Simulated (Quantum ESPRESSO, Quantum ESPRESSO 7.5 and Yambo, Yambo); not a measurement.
**Quasiparticle gap of CdCl2 (1T monolayer) in Yambo**

How does a plane-wave GW calculation on CdCl2 (1T monolayer) run from the first input to the gap?

Program: Quantum ESPRESSO 7.5 and Yambo 5.3.0. Level of theory: PBE and many-body steps on it, plane waves. Results are calculated unless marked as measured.

This is a report of a sequence of runs, with most program output left out.

**1. The starting structure**

The cell holds 3 atoms: 1 Cd and 2 Cl. Cell: a = 3.905 Å, b = 3.905 Å, c = 15.000 Å, α = 90.0°, β = 90.0°, γ = 120.0°. Vacuum lies along c.

The structure was relaxed with PBE. The runs that relaxed it are not among those shown.

**2. Ground state**

This step: Quantum ESPRESSO 7.5; DFT, PBE with spin-orbit coupling, plane waves, norm-conserving pseudopotentials.

The ground-state density comes first.

The input, pw.in:

```
&control
  calculation = 'scf'
  prefix = 'x'
  outdir = 'o'
  pseudo_dir = 'pseudo'
/
&system
  ibrav = 0
  nat = 3
  ntyp = 2
  ecutwfc = 94.0
  nbnd = 44
  force_symmorphic = .true.
  noncolin = .true.
  lspinorb = .true.
/
&electrons
  conv_thr = 1e-10
  electron_maxstep = 80
  mixing_beta = 0.5
/
ATOMIC_SPECIES
  Cd 112.41 Cd.upf
  Cl 35.45 Cl.upf
CELL_PARAMETERS angstrom
  3.9045646920 -0.0000000000 0.0000000000
  -1.9522823460 3.3814522140 0.0000000000
  0.0000000000 0.0000000000 15.0000000000
ATOMIC_POSITIONS crystal
  Cd 0.0000000000 0.0000000000 0.5000000000
  Cl 0.3333333333 0.6666666667 0.5957725174
  Cl 0.6666666667 0.3333333333 0.4042274826
K_POINTS automatic
  9 9 1 0 0 0
```

Command:

```sh
OMP_NUM_THREADS=1 mpirun -n 4 pw.x -nk 4 -in pw.in > pw.out
```

The job ended after 2.6 min (4 MPI ranks of Arm Neoverse V1, shared host; peak memory 2 GiB; 10 min of CPU time).

This step gave:

- total energy: -5666.0548 eV
- gap: 3.878 eV
- k of the valence top: 0, 0, 0
- k of the conduction bottom: 0, 0, 0
- least direct gap: 3.878 eV

The gap is direct, at Γ.

**3. Bands along the symmetry lines**

The cheap functional maps the bands first; the places of the edges decide which points the dearer methods must see.

The input, pw.in:

```
&control
  calculation = 'bands'
  prefix = 'x'
  outdir = 'o'
  pseudo_dir = 'pseudo'
/
&system
  ibrav = 0
  nat = 3
  ntyp = 2
  ecutwfc = 94.0
  nbnd = 46
  force_symmorphic = .true.
  noncolin = .true.
  lspinorb = .true.
/
&electrons
  conv_thr = 1e-9
  electron_maxstep = 80
  diago_full_acc = .true.
  diago_thr_init = 5e-6
/
ATOMIC_SPECIES
  Cd 112.41 Cd.upf
  Cl 35.45 Cl.upf
CELL_PARAMETERS angstrom
  3.9045646920 -0.0000000000 0.0000000000
  -1.9522823460 3.3814522140 0.0000000000
  0.0000000000 0.0000000000 15.0000000000
ATOMIC_POSITIONS crystal
  Cd 0.0000000000 0.0000000000 0.5000000000
  Cl 0.3333333333 0.6666666667 0.5957725174
  Cl 0.6666666667 0.3333333333 0.4042274826
K_POINTS crystal
  25
  0.00000000 0.00000000 0.00000000 1
  0.06250000 0.00000000 0.00000000 1
  0.12500000 0.00000000 0.00000000 1
  0.18750000 0.00000000 0.00000000 1
  0.25000000 0.00000000 0.00000000 1
  0.31250000 0.00000000 0.00000000 1
  0.37500000 0.00000000 0.00000000 1
  0.43750000 0.00000000 0.00000000 1
  0.50000000 0.00000000 0.00000000 1
  0.47916667 0.04166667 0.00000000 1
  0.45833333 0.08333333 0.00000000 1
  0.43750000 0.12500000 0.00000000 1
  0.41666666 0.16666666 0.00000000 1
  0.39583333 0.20833333 0.00000000 1
  0.37500000 0.25000000 0.00000000 1
  0.35416666 0.29166666 0.00000000 1
  0.33333333 0.33333333 0.00000000 1
  0.29166666 0.29166666 0.00000000 1
  0.25000000 0.25000000 0.00000000 1
  0.20833333 0.20833333 0.00000000 1
  0.16666666 0.16666666 0.00000000 1
  0.12500000 0.12500000 0.00000000 1
  0.08333333 0.08333333 0.00000000 1
  0.04166667 0.04166667 0.00000000 1
  0.00000000 0.00000000 0.00000000 1
```

Wall time 1.9 min (4 MPI ranks); peak memory 1.2 GiB; 7.4 min of CPU time.

This step gave:

```yaml
gap: 3.878 eV
k_of_the_valence_top: 0, 0, 0
k_of_the_conduction_bottom: 0, 0, 0
least_direct_gap: 3.878 eV
```

The gap is 3.878 eV, as in the run before at this level.

Electronic bands along the path, in eV, zero at the top of the highest filled band:

```tsv
point	band 31	band 32	band 33	band 34	band 35	band 36	band 37	band 38
Γ	-0.05	-0.05	0.00	0.00	3.88	3.88	6.21	6.21
halfway	-0.33	-0.33	-0.04	-0.04	4.81	4.81	7.12	7.12
M	-0.15	-0.15	-0.05	-0.05	4.77	4.77	7.10	7.10
halfway	-0.26	-0.26	-0.14	-0.14	5.05	5.05	7.72	7.72
K	-0.25	-0.25	-0.23	-0.23	5.28	5.28	8.52	8.52
halfway	-0.30	-0.30	-0.19	-0.19	4.98	4.98	7.72	7.72
Γ	-0.05	-0.05	0.00	0.00	3.88	3.88	6.21	6.21
```

**4. Empty states on the mesh, 6×6×1 mesh, 346 bands**

The sums over transitions need many empty states on a uniform mesh; this step solves for them.

The input, pw.in:

```
&control
  calculation = 'nscf'
  prefix = 'x'
  outdir = 'o'
  pseudo_dir = 'pseudo'
/
&system
  ibrav = 0
  nat = 3
  ntyp = 2
  ecutwfc = 94.0
  nbnd = 346
  force_symmorphic = .true.
  noncolin = .true.
  lspinorb = .true.
/
&electrons
  conv_thr = 1e-9
  electron_maxstep = 80
  diago_full_acc = .true.
  diago_thr_init = 5e-6
/
ATOMIC_SPECIES
  Cd 112.41 Cd.upf
  Cl 35.45 Cl.upf
CELL_PARAMETERS angstrom
  3.9045646920 -0.0000000000 0.0000000000
  -1.9522823460 3.3814522140 0.0000000000
  0.0000000000 0.0000000000 15.0000000000
ATOMIC_POSITIONS crystal
  Cd 0.0000000000 0.0000000000 0.5000000000
  Cl 0.3333333333 0.6666666667 0.5957725174
  Cl 0.6666666667 0.3333333333 0.4042274826
K_POINTS automatic
  6 6 1 0 0 0
```

Elapsed: 10 min, on 4 MPI ranks; peak memory 5 GiB.

This step gave:

* gap: 3.878 eV
* k of the valence top: 0, 0, 0
* k of the conduction bottom: 0, 0, 0
* least direct gap: 3.878 eV
* k points computed: 7
* lowest point of the top converged band, above the valence top: 51.4384 eV

On this mesh the gap is 3.878 eV.

**5. Conversion and set-up**

This step: Yambo 5.3.0; conversion and set-up on PBE with spin-orbit coupling, plane waves, norm-conserving pseudopotentials.

The states are converted to the many-body program's format and the q mesh is built.

Command:

```sh
(cd o/x.save; p2y > p2y.log; mv SAVE ../..); yambo > setup.log
```

**6. Screening and self-energy, 6×6×1 mesh, 346 bands, screening to 142.9 eV**

Now the one-shot GW correction: screening in the RPA, then the self-energy of the levels asked for.

This step: G0W0 on PBE with spin-orbit coupling, plane waves, norm-conserving pseudopotentials.

The input, gw3.in:

```
HF_and_locXC
gw0
dyson
ppa
em1d
rim_cut
rim_w
RandQpts= 3000000
RandGvec= 100 RL
CUTGeo= "slab z"
RandGvecW= 9 RL
EXXRLvcs= 94 Ry
VXCRLvcs= 376 Ry
Chimod= "HARTREE"
% BndsRnXp
 1 | 346 |
%
NGsBlkXp= 10.5 Ry
% LongDrXp
 1 | 1 | 0 |
%
% GbndRnge
 1 | 346 |
%
DysSolver= "n"
ExtendOut
PPAPntXp= 27.21138 eV
% QPkrange
 1 | 1 | 31 | 38 |
%
```

Command:

```sh
OMP_NUM_THREADS=1 mpirun -n 4 yambo -F gw3.in -J gw3 -C gw3 > gw3.log
```

Numbers from this step:

- G0W0 gap on the points computed: 6.680 eV
- starting gap on the mesh: 3.878 eV
- k of the valence top: 0, 0, 0
- k of the conduction bottom: 0, 0, 0
- least direct G0W0 gap on the computed points: 6.680 eV
- Z at the valence top: 0.8031
- Z at the conduction bottom: 0.8463

The gap on the mesh goes from 3.88 eV to 6.68 eV, a correction of +2.80 eV.

Limits: finite bands, cutoff and mesh; d shell near the gap, gap tends to lie low. v1 is the top filled band, c1 the lowest empty one. Levels before and after the correction, in eV, zero at the valence-band top of each column:

```tsv
	conduction bottom	valence top
Kohn-Sham	3.88	0.00
G0W0	6.68	0.00
```

```tsv
	level	energy (eV)
Kohn-Sham	Γ v4-v3	-0.048
Kohn-Sham	Γ v2-v1	0.000
Kohn-Sham	Γ c1-c2	3.878
Kohn-Sham	Γ c3-c4	6.213
G0W0	Γ v4-v3	-0.050
G0W0	Γ v2-v1	0.000
G0W0	Γ c1-c2	6.680
G0W0	Γ c3-c4	8.810
```

**7. Where the time went**

Times are wall times on the hardware named with each run, good to a factor of about two.

```tsv
step	time	memory (GiB)
ground state	2.6 min	2.0
bands along the symmetry lines	1.9 min	1.2
empty states on the mesh	10 min	5.0
```

**8. Outcome**

```json
{"PBE gap": "3.88 eV, direct", "G0W0 gap on the mesh": "6.68 eV", "GW settings": "6×6×1 mesh, 346 bands, screening to 142.9 eV, Godby-Needs plasmon pole", "known limits": "not at the basis limit; d shell near the gap, gap tends to lie low"}
```

In words: G0W0 moves the gap on the mesh from 3.88 eV to 6.68 eV (+2.80 eV), with Z of 0.80 and 0.85 at the edges. Only 1 of the mesh's irreducible points was corrected, so a valley elsewhere could overtake. The dearest step here is «screening and self-energy». Bands and cutoff are finite, so the gap is not at the basis limit. The miss can reach some tenths of an eV and take either sign; the mesh is an error of its own. In the G0W0 run levels were corrected at 1 k point alone, so a gap called «on the mesh» is the least over those, and an edge elsewhere would be missed. A d shell, filled or nearly so, lies near the gap. One-shot GW converges very slowly in bands there, not always from below, and on a semilocal start the gap tends to come out low; starts rich in exact exchange can overshoot instead.

[Paths, hosts, dates, memory and timing lines, banners, echoed tables and standing remarks are left out of the program output.]

[Logs are printed without paths, hosts, clocks, repeated set-up lines and the standing remarks that a program may print on its own settings, such as how far it seeks lower states.]

[Runs of the session that timed out or met a known fault of the program may be left out.]

[Hosts, paths, dates, database ids (printed as entryN), source tags and the programs' standing remarks are cut or masked in the printed files.]
